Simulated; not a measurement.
# GeCl2 (model cell, started as rutile): following an unstable mode, part 3 of 3

Aim: this structure of GeCl2 (model cell, started as rutile) is to be tested for unstable modes, and one is followed downhill.

DFT r2SCAN, scalar-relativistic, plane waves, PAW.

So far. Step 5 (Energy along the mode, all amplitudes (two of the runs …): The lowest of the steps tried is at 0.14 Å, 8.17 meV/atom below the parent; the bottom of the well need not coincide with a step. Step 7 (The new phase in its own primitive cell): The largest force component left is 0.41 meV/Å and the pressure is 0.000 GPa, within the tolerances set. The cell now holds 29.08 Å³/atom. The relaxed cell has a, b, c = 3.817, 6.879, 6.644 Å (conventional setting).

The structure was built from a prototype and need not be the compound's stable phase.

**8. Modes of the new phase, k-mesh 6×4×4**

A relaxed structure may still be a saddle point, so its zone-centre modes are computed. The response to a homogeneous field gives the Born charges and the dielectric tensor.

File input.yaml:

```yaml
crystal:
  lattice:
    - [3.8171872372, 0.0, 0.0]
    - [0.0, 6.8789535276, 0.0]
    - [0.0, 0.0, 6.643963255]
  atoms:
    - { symbol: Ge, position: [0.0, 0.7771725459, 0.9629415356] }
    - { symbol: Ge, position: [0.5, 0.2228274541, 0.4629415356] }
    - { symbol: Cl, position: [0.0, 0.368634926, 0.2670209329] }
    - { symbol: Cl, position: [0.0, 0.0612955496, 0.7842683276] }
    - { symbol: Cl, position: [0.5, 0.631365074, 0.7670209329] }
    - { symbol: Cl, position: [0.5, 0.9387044504, 0.2842683276] }
kpoints:
  mp_grid: { grid: [6, 4, 4] }
hamiltonian:
  xc: r2scan
scf:
  occupations: { method: fixed }
output:
  eigenvalues: true
phonons:
  method: dfpt
  dielectric: true
  rigid_motions: translations
```

Run with:

```bash
dft run input.yaml --threads 8 --pin off --max-ram 14336MiB --backend cpu --events-out ev --progress --plain --runs-dir out
```

Numbers of over 12 decimals in the logs are rounded to 6 here.

What it wrote:

```text
[...]
Crystal: 6 atoms, lattice volume = 174.459 Å³
Basis set: ecut = 500 eV, 4421 PW (Γ), exchange–correlation on 150×270×250 points (125 copies of the dense FFT grid, shifted against one another)
Bands: 34, of which v1, the nominal top of the filled ones, is band 28 counted from 1 (27 counted from 0)
Symmetry: 4 space group operations
k-points: 52 of 96 (irreducible under 1 space group operation, time reversal used)
[...]
SCF iter   1: F=—  HF=-12944.895569 eV  |F-HF|=—  |Δ(HF+E_count)|=         —  Δρ=5.27e-3  dr2=3.35e-2  dr2_τ=1.77e-2  ethr=1.77e-3  ⟨swp⟩=5.0  Hψ=6411  notcnv=0  defer=207
[...]
SCF iter  10: F=-12944.911358 eV  HF=-12944.911358 eV  |F-HF|=1.82e-11  |Δ(HF+E_count)|=  1.86e-10  Δρ=9.18e-8  dr2=2.39e-11  dr2_τ=1.78e-12  ethr=1.00e-12  ⟨swp⟩=13.4  Hψ=10716  notcnv=0
SCF 1 converged in 10 iterations: F = -12944.911358 eV  dr2 = 2.39e-11
[...]
── the response to a field inside a basis, on 6×4×4 k-points: an SCF that follows is theirs, and a resumed run solves both again ──
Bands: 29, of which v1, the nominal top of the filled ones, is band 28 counted from 1 (27 counted from 0)
k-points: 12 of 96 (time reversal used)
[...]
Eigensolver: Dense (12 Hₖ)
SCF iter   1: F=—  HF=-12944.810001 eV  |F-HF|=—  |Δ(HF+E_count)|=         —  Δρ=4.08e-4  dr2=6.81e-5  dr2_τ=4.27e-5  ethr=1.00e-1
[...]
SCF iter   5: F=-12944.810196 eV  HF=-12944.810196 eV  |F-HF|=1.97e-8  |Δ(HF+E_count)|=   1.37e-7  Δρ=2.88e-6  dr2=2.59e-8  dr2_τ=6.43e-10  ethr=2.89e-10
SCF 1 converged in 5 iterations: F = -12944.810196 eV  dr2 = 2.59e-8
[...]
SCF converged after 10 iterations
Free energy (F): -12944.911358 eV
[...]
Internal energy: -12944.911358 eV  (E = F + TS)
E sigma→0 (E₀):  -12944.911358 eV
Fermi energy:    2.067525 eV
[...]
--- Band table (eV; the first three rows and the last of 52) ---
  k-point 0: bands = [... 24 lower, 0.2992, 0.4330, 0.4770, 1.9885, 4.7283, 5.0343, 6.0888, 7.1036, ... 2 higher]
  k-point 1: bands = [... 24 lower, 0.2800, 0.3793, 0.7405, 1.6653, 4.9052, 5.2068, 6.2669, 6.9770, ... 2 higher]
  k-point 2: bands = [... 24 lower, 0.2685, 0.2685, 1.0883, 1.0883, 5.2465, 5.2465, 6.7047, 6.7047, ... 2 higher]
  k-point 51: bands = [... 24 lower, 0.0762, 0.0762, 0.7304, 0.7304, 6.0208, 6.0208, 6.6342, 6.6342, ... 2 higher]
[...]
ASR residual: 1.028e-3 → 0.000e0 eV/Å²; symmetrization residual: 2.903e-5 eV/Å²
  ASR residual per site (eV/Å²): 3.64e-5 3.64e-5 1.40e-4 1.03e-3 1.40e-4 1.03e-3
[...]
ε∞ (high-frequency dielectric tensor):
        4.125515    -0.000000     0.000000
       -0.000000     3.562847     0.000000
        0.000000     0.000000     3.673331
  ε⁰ (static dielectric tensor: ions relaxed, cell fixed):
       25.499982    -0.000000    -0.000000
       -0.000000     5.898815    -0.000000
       -0.000000    -0.000000     7.862015
  ε⁰ − ε∞ (ionic part):
       21.374467    -0.000000    -0.000000
       -0.000000     2.335968    -0.000000
       -0.000000    -0.000000     4.188684
  softest optical mode at Γ: 43.17 cm⁻¹; the repairs (sum rule, projections) moved no ω² at Γ by more than (3.46 cm⁻¹)²
  Born effective charges Z* (e; rows j = field, columns β = displacement):
    site 0:
         3.36810   -0.00000   -0.00000
        -0.00000    2.45413    0.11000
         0.00000   -0.53327    2.46993
    site 1:
         3.36810   -0.00000   -0.00000
        -0.00000    2.45413   -0.11000
        -0.00000    0.53327    2.46993
    site 2:
        -2.59891    0.00000   -0.00000
         0.00000   -0.88379    0.77027
        -0.00000    0.46237   -0.85554
    site 3:
        -0.76919    0.00000   -0.00000
         0.00000   -1.57034    1.14409
        -0.00000    1.44244   -1.61439
    site 4:
        -2.59891    0.00000    0.00000
         0.00000   -0.88379   -0.77027
         0.00000   -0.46237   -0.85554
    site 5:
        -0.76919    0.00000    0.00000
         0.00000   -1.57034   -1.14409
         0.00000   -1.44244   -1.61439
  Z* charge neutrality: 7.613e-3 e pre-enforcement
  solved inside a basis spanned on kpoints, on 6×4×4 k-points, its susceptibility summed on 10×6×6: ε∞ is read to err by 1.6e-2, Z* by 1.8e-2 e (field_mesh: kpoints solves on kpoints); Z* is corrected for what the basis lacks
  optical modes at Γ without the LO–TO term, one row a degenerate level:
      ω (cm⁻¹)  modes    IR ((D/Å)²/amu)
         43.17      1             0.0064
         45.15      1             0.0000
         49.20      1             0.0957
         76.62      1             0.0000
         90.78      1             0.9977
         95.09      1            13.8454
         99.99      1             0.1252
        111.31      1             0.0000
        115.99      1             2.9230
        123.67      1             0.3058
        140.96      1             0.2804
        226.22      1             6.3550
        239.10      1             6.6014
[...]
optical modes at Γ + LO–TO along q̂ = [1.0000, 0.0000, 0.0000]:
      ω (cm⁻¹)  modes    IR ((D/Å)²/amu)
[...]
optical modes at Γ + LO–TO along q̂ = [0.0000, 1.0000, 0.0000]:
      ω (cm⁻¹)  modes    IR ((D/Å)²/amu)
[...]
optical modes at Γ + LO–TO along q̂ = [0.0000, 0.0000, 1.0000]:
      ω (cm⁻¹)  modes    IR ((D/Å)²/amu)
[...]
76.62      1             0.0000
         95.09      1            13.8454
         99.99      1             0.1252
        100.43      1             0.2911
        111.31      1             0.0000
        115.99      1             2.9230
        126.83      1             0.1768
        140.96      1             0.2804
        226.22      1             6.3550
        256.52      1             0.5657
        314.99      1            10.3349
        319.83      1             3.7693
```

The job ended after 8.5 min (8 threads of Arm Neoverse N1, shared host; peak memory 4.1 GiB; 65 min of CPU time).

Numbers from this step:

| Property | Result |
| --- | --- |
| sum-rule residual before enforcement | 0.001028 eV/Å² |
| miss of the charge sum rule | 0.007613 e |
| estimated error of the dielectric tensor | 0.01611 |
| estimated error of the Born charges | 0.01848 e |
| point group | mm2 |
| highest optical mode at the zone centre (no LO-TO term) | 319.8 cm⁻¹ |
| lowest optical zone-centre mode | 43.17 cm⁻¹ |
| mean high-frequency dielectric constant | 3.787 |
| largest Born charge (third of the trace) | 2.764 e |
| mean static dielectric constant | 13.09 |
| top of the zone-centre spectrum with the field | 348.5 cm⁻¹ |

Without the LO-TO term. Patterns of degenerate modes are one choice out of their space. The modes at Γ (shares of kinetic energy by element, %):

```csv
mode,frequency (cm⁻¹),symmetry,Ge %,Cl %
1,0.0,acoustic,51,49
2,0.0,acoustic,51,49
3,0.0,acoustic,51,49
4,43.2,B2,23,77
5,45.1,A2,90,10
6,49.2,A1,10,90
7,76.6,A2,1,99
8,90.8,A1,49,51
9,95.1,B1,49,51
10,100.0,B2,38,62
11,111.3,A2,10,90
12,116.0,B1,0,100
13,123.7,A1,19,81
14,141.0,B2,21,79
15,226.2,B2,37,63
16,239.1,A1,31,69
17,269.7,A1,41,59
18,319.8,B2,30,70
```

Displacements in mode 4 (43.2 cm⁻¹), the largest set to 1:
```
Ge1  0.00  0.32  0.37
Ge2  0.00  0.32 -0.37
Cl3  0.00 -0.45 -1.00
Cl4  0.00 -0.21 -0.60
Cl5  0.00 -0.45  1.00
Cl6  0.00 -0.21  0.60
```

Displacements in mode 18 (319.8 cm⁻¹), the largest set to 1:
```
Ge1  0.00 -0.36  0.47
Ge2  0.00 -0.36 -0.47
Cl3  0.00 -0.25  0.40
Cl4  0.00  1.00 -0.64
Cl5  0.00 -0.25 -0.40
Cl6  0.00  1.00  0.64
```

Optical modes at the zone centre, without and with the macroscopic field of the longitudinal modes; each column is sorted by frequency, so a row need not hold one and the same mode. Modes with and without the field, by row:

```csv
rank among optical modes,no field (cm⁻¹),"q along (1, 0, 0) (cm⁻¹)","q along (0, 1, 0) (cm⁻¹)","q along (0, 0, 1) (cm⁻¹)"
1,43.2,43.2,43.3,43.2
2,45.1,45.1,45.1,45.1
3,49.2,49.2,49.2,50.6
4,76.6,76.6,76.6,76.6
5,90.8,90.8,90.8,95.1
6,95.1,100,95.1,100
7,100,111.3,101.2,100.4
8,111.3,112.4,111.3,111.3
9,116,123.7,116,116
10,123.7,141,123.7,126.8
11,141,226.2,142.8,141
12,226.2,239.1,239.1,226.2
13,239.1,244.1,259.6,256.5
14,269.7,269.7,269.7,315
15,319.8,319.8,348.5,319.8
```

Born charge (rows field, columns displacement) (e), principal values of the symmetric part by kind of site:

```csv
atom,atoms with these values,low,middle,high,mean
Ge1,2,2.25,2.67,3.37,2.76
Cl3,2,-2.60,-1.49,-0.25,-1.45
Cl4,2,-2.89,-0.77,-0.30,-1.32
```

In full for Cl4:

```
-0.77  0.00  0.00
 0.00 -1.57  1.14
 0.00  1.44 -1.61
```

High-frequency dielectric tensor:

```
4.13 0.00 0.00
0.00 3.56 0.00
0.00 0.00 3.67
```

Static dielectric tensor (ions relaxed, fixed cell):

```
25.50  0.00  0.00
 0.00  5.90  0.00
 0.00  0.00  7.86
```

Transverse modes. Infrared lines, with heights relative to the strongest:

```csv
position (cm⁻¹),label,relative intensity
43,B2,0.0
45,A2,0.0
49,A1,0.7
77,A2,0.0
91,A1,7.2
95,B1,100
100,B2,0.9
111,A2,0.0
116,B1,21
124,A1,2.2
141,B2,2.0
226,B2,46
239,A1,48
270,A1,24
320,B2,27
```

Before it was imposed, the acoustic sum rule was missed by 0.0010 eV/Å² and the charge sum rule by 0.0076 e. Small misses are needed for a sound result but don't prove that mesh and cutoff are converged. The lowest optical mode is real, 43.2 cm⁻¹.

**9. Summary of results**

```yaml
unstable_mode_of_the_parent: q = (0, 0, 0), 101i cm⁻¹
depth_at_the_lowest_point_sampled: 8.17 meV/atom
largest_atomic_shift_at_that_point: 0.14 Å
space_group_reached_within_0p01_a: Pmn2_1
energy_gained_over_the_parent_first_relaxation_on_the_mesh_of_the_frozen_mode: 32.5 meV/atom
volume_per_atom_phase_reached: 29.1 Å³
gap_on_the_k_mesh_phase_reached: 2.66 eV
lowest_optical_zone_centre_mode_phase_reached: 43.2 cm⁻¹
highest_optical_mode_at_the_zone_centre_no_lo_to_term_phase_reached: 320 cm⁻¹
```

Along this mode the structure falls into Pmn2_1, 32.5 meV/atom below the parent. At the parent's cell the well is 8.174 meV/atom deep on the steps tried, with its lowest point at a shift of 0.14 Å. Relaxing atoms and cell changes the gain by +24.33 meV/atom against the lowest step (energies at zero smearing). Most of the total comes from this relaxation. The new phase has no imaginary mode at the zone centre of its cell; other wavevectors were not checked. Of the 6 patterns followed to their end from this parent, this one ends 19.9 meV/atom above the lowest, P4_12_12. Each path keeps the symmetry of its pattern, so a lower phase may lie along a pattern not tried. The q mesh is too sparse to interpolate, so only the solved wavevectors are given. The program warns that the interpolation holds no quadrupole term, so branches close to Γ can be off in this crystal. The starting cell was built on a prototype and not taken from a measurement, so the phase need not exist.

[Logs are printed without paths, hosts, clocks, repeated set-up lines and the standing remarks that a program may print on its own settings, such as how far it seeks lower states.]

[Hosts, paths, dates, database ids (printed as entryN), source tags and the programs' standing remarks are cut or masked in the printed files.]
